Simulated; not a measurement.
# InGaP2 (zincblende [001] superlattice) (Pmm2): the gap up the ladder of methods

Aim: the gap of InGaP2 (zincblende [001] superlattice) (Pmm2) at several levels of theory on one structure, with the time that each takes.

Method: density functionals, hybrids and G0W0, plane waves, PAW.

Report form: the programs' logs are mostly left out.

The structure was built from a prototype and need not be the compound's stable phase.

**1. The structure**

Symmetry: P-4m2, No. 115, tetragonal system. The conventional cell has a = 3.992 Å, b = 3.992 Å, c = 5.684 Å, α = 90.00°, β = 90.00°, γ = 90.00°. Nearest to Ga lie 4 P at 2.38 Å. P has 2 Ga at 2.38 Å and 2 In at 2.52 Å nearest. In has 4 P at 2.52 Å nearest. It derives from GaP. Farther neighbours are not listed. That group holds within 0.01 Å; judged at 0.001 Å it is Pmm2 (No. 25).

The structure was relaxed with PBEsol. The runs that relaxed it are not among those shown.

**2. PBEsol on the 6×6×4 mesh**

The cheap functional maps the bands first; the places of the edges decide which points the dearer methods must see.

This step: DFT, PBEsol, plane waves, PAW; PAW set soft_1.

The input, input.yaml:

```yaml
crystal:
  lattice:
    - [3.9934977685, 0.0, 0.0]
    - [0.0, 3.9912654442, 0.0]
    - [0.0, 0.0, 5.684030247]
  atoms:
    - { symbol: Ga, position: [0.0, 0.0, 0.1160816638] }
    - { symbol: P, position: [0.5, 0.0, 0.3446070586] }
    - { symbol: In, position: [0.5, 0.5, 0.6160108599] }
    - { symbol: P, position: [0.0, 0.5, 0.8870576487] }
kpoints:
  mp_grid: { grid: [6, 6, 4] }
  band_path:
    path:
      - [[0.0, 0.0, 0.0], [0.5, 0.0, 0.0], [0.5, 0.5, 0.0], [0.0, 0.5, 0.0], [0.0, 0.0, 0.0], [0.0, 0.0, 0.5], [0.5, 0.0, 0.5], [0.5, 0.5, 0.5], [0.0, 0.5, 0.5], [0.0, 0.0, 0.5]]
      - [[0.5, 0.0, 0.0], [0.5, 0.0, 0.5]]
      - [[0.0, 0.5, 0.0], [0.0, 0.5, 0.5]]
      - [[0.5, 0.5, 0.0], [0.5, 0.5, 0.5]]
    npoints: 10
hamiltonian:
  xc: pbesol
  pseudopotentials: { kind: paw, paw: { folder: soft_1 }, xc_functional: pbe }
scf:
  occupations: { method: fermi_dirac, width: 0.02 }
  n_extra_bands: 5
output:
  eigenvalues: true
  write_density: true
  write_potential: true
  elf: true
  volumetric_format: npy
```

Started as:

```sh
$ dft run input.yaml --threads 4 --pin off --max-ram 17510MiB --backend cpu --events-out ev --progress --plain --runs-dir out
```

Wall time 11 s (4 threads of Arm Neoverse N1, shared host); peak memory 0.44 GiB.

Numbers from this step:

```yaml
filled_bands: 18
gap: 0.8958 eV
valence_top_at: Γ
conduction_bottom_at: Γ
least_direct_gap: 0.8958 eV
```

The gap is direct, at Γ.

**3. PBEsol+SOC on the 6×6×4 mesh**

Spin-orbit coupling can split or shift the edges; a non-collinear run measures by how much.

This step: DFT, PBEsol with spin-orbit coupling, plane waves, PAW; PAW set soft_1.

The input, input.yaml:

```yaml
crystal:
  lattice:
    - [3.9934977685, 0.0, 0.0]
    - [0.0, 3.9912654442, 0.0]
    - [0.0, 0.0, 5.684030247]
  atoms:
    - { symbol: Ga, position: [0.0, 0.0, 0.1160816638] }
    - { symbol: P, position: [0.5, 0.0, 0.3446070586] }
    - { symbol: In, position: [0.5, 0.5, 0.6160108599] }
    - { symbol: P, position: [0.0, 0.5, 0.8870576487] }
kpoints:
  mp_grid: { grid: [6, 6, 4] }
  band_path:
    path:
      - [0.0, 0.0, 0.0]
      - [0.5, 0.0, 0.0]
      - [0.5, 0.5, 0.0]
      - [0.0, 0.5, 0.0]
      - [0.0, 0.0, 0.5]
      - [0.5, 0.0, 0.5]
      - [0.5, 0.5, 0.5]
      - [0.0, 0.5, 0.5]
    npoints: 1
hamiltonian:
  xc: pbesol
  pseudopotentials: { kind: paw_fr, paw: { folder: soft_1 }, xc_functional: pbe }
scf:
  occupations: { method: fermi_dirac, width: 0.02 }
  n_extra_bands: 10
magnetization:
  noncollinear: true
  spin_orbit: true
output:
  eigenvalues: true
```

It took 36 s on 4 threads; peak memory 0.85 GiB; 2.4 min of CPU time.

This step gave:

```
gap                  : 0.8691 eV
valence top at       : Γ
conduction bottom at : Γ
least direct gap     : 0.8691 eV
```

The gap stands −0.03 eV against PBEsol.

**4. HSE06 on the 4×4×4 mesh**

The screened hybrid is the usual rung above semilocal functionals: a quarter of exact exchange, cut off beyond a few ångström.

This step: DFT, HSE06, plane waves, PAW; PAW set soft_1.

input.yaml, the sections that differ from step 3:

```yaml
kpoints:
  mp_grid: { grid: [4, 4, 4] }
  band_path:
    path:
      - [0.0, 0.0, 0.0]
      - [0.5, 0.0, 0.0]
      - [0.5, 0.5, 0.0]
      - [0.0, 0.5, 0.0]
      - [0.0, 0.0, 0.5]
      - [0.5, 0.0, 0.5]
      - [0.5, 0.5, 0.5]
      - [0.0, 0.5, 0.5]
    npoints: 1
hamiltonian:
  xc: hse06
  pseudopotentials: { kind: paw, paw: { folder: soft_1 } }
scf:
  occupations: { method: fixed }
  n_extra_bands: 5
# crystal, output: as in step 3
# magnetization: removed
```

It took 81 s on 4 threads; peak memory 2.3 GiB; 5 min of CPU time.

This step gave:

```
gap                  : 1.844 eV
valence top at       : Γ
conduction bottom at : Γ
least direct gap     : 1.844 eV
```

The gap stands +0.95 eV against PBEsol.

**5. G0W0@PBEsol, 4×4×4 mesh, 175 empty bands, screening to 90 eV, PAW set soft_1 files**

G0W0 replaces the xc potential by the self-energy, built once from these orbitals. Only a window of levels is corrected, while the sums run over the empty bands that the input names. This step takes PAW set soft_1 files.

This step: G0W0 on PBEsol, plane waves, PAW; PAW set soft_1.

The input, input.yaml:

```yaml
crystal:
  lattice:
    - [3.9934977685, 0.0, 0.0]
    - [0.0, 3.9912654442, 0.0]
    - [0.0, 0.0, 5.684030247]
  atoms:
    - { symbol: Ga, position: [0.0, 0.0, 0.1160816638] }
    - { symbol: P, position: [0.5, 0.0, 0.3446070586] }
    - { symbol: In, position: [0.5, 0.5, 0.6160108599] }
    - { symbol: P, position: [0.0, 0.5, 0.8870576487] }
kpoints:
  mp_grid: { grid: [4, 4, 4] }
hamiltonian:
  xc: pbesol
  pseudopotentials: { kind: paw, paw: { folder: soft_1 }, xc_functional: pbe }
scf:
  occupations: { method: fixed }
gw:
  n_empty_bands: 175
  ecut_chi: 90.0
  qp_bands: [v2, c2]
  qp_kpoints: band_edges
  screening: { model: contour_deformation }
```

Elapsed: 2.4 min, on 4 threads; peak memory 0.91 GiB; 9 min of CPU time.

Numbers from this step:

| Item | Value |
| --- | --- |
| bands summed | 193 |
| RPA ε∞ on this mesh (eigenvalues) | 15.61, 20.61, 20.74 |
| plane waves in the screening matrix | 181 |
| G0W0 gap on the mesh | 1.613 eV |
| k of the valence top | 0, 0, 0 |
| k of the conduction bottom | 0, 0, 0 |
| starting gap on the mesh | 0.8897 eV |
| least direct G0W0 gap on the computed points | 1.613 eV |

The gap on the mesh goes from 0.89 eV to 1.61 eV, a correction of +0.72 eV. Between the two edge states, bare exchange in place of the xc potential would open the gap by 5.87 eV, and correlation takes back 5.15 eV.

**6. Gap and cost by level**

Times are wall times on 4 threads of Arm Neoverse N1, shared host, good to a factor of about two. G0W0 rows are gaps on the mesh, lowered by the amount that the mesh misses the start's edges, a rough step that assumes the same correction there, and left as they are where G0W0 moved an edge. Each GW time includes its own self-consistent start, and the row with a band path holds that path's cost.

```tsv
level	mesh	empty bands, cutoff	gap (eV)	least direct gap (eV)	time
PBEsol	6×6×4	-	0.90	0.90	11 s
PBEsol+SOC	6×6×4	-	0.87	0.87	36 s
HSE06	4×4×4	-	1.84	1.84	81 s
G0W0@PBEsol	4×4×4	175, 90 eV	1.61	-	2.4 min
```

**7. Outcome**

```yaml
pbesol: 0.90 eV
pbesol_soc: 0.87 eV
hse06: 1.84 eV
g0w0_pbesol: 1.61 eV (193 bands)
how_g0w0_is_read: gap on the mesh, lowered by the amount that the mesh misses the start's edges, a rough step that assumes the same correction there
known_limits: not at the basis limit; no spin-orbit coupling; coarse k mesh
```

What this shows: The lowest rung within 0.25 eV of G0W0@PBEsol is HSE06 (1.84 eV). Of the functionals, HSE06 lies nearest G0W0@PBEsol (+0.23 eV). Spin-orbit coupling changes the PBEsol gap by −0.03 eV; only rows marked SOC hold it. Bands and cutoff are finite, so the gap is not at the basis limit. The miss can reach some tenths of an eV and take either sign; the mesh is an error of its own. The 4×4×4 mesh is coarse for this cell (its supercell is 16 Å along the shortest edge). The RPA ε∞ on it, from the PBEsol start, is 15.61, 20.61 and 20.74; such meshes misread the long-range screening, most where the gap is narrow.

[Paths, hosts, dates, memory and timing lines, banners, echoed tables and standing remarks are left out of the program output.]

[Logs are printed without paths, hosts, clocks, repeated set-up lines and the standing remarks that a program may print on its own settings, such as how far it seeks lower states.]

[Runs of the session that timed out or met a known fault of the program may be left out.]

[Cells called generated may have been cut or substituted from an entry of the Crystallography Open Database or the Materials Project.]

[Hosts, paths, dates, database ids (printed as entryN), source tags and the programs' standing remarks are cut or masked in the printed files.]
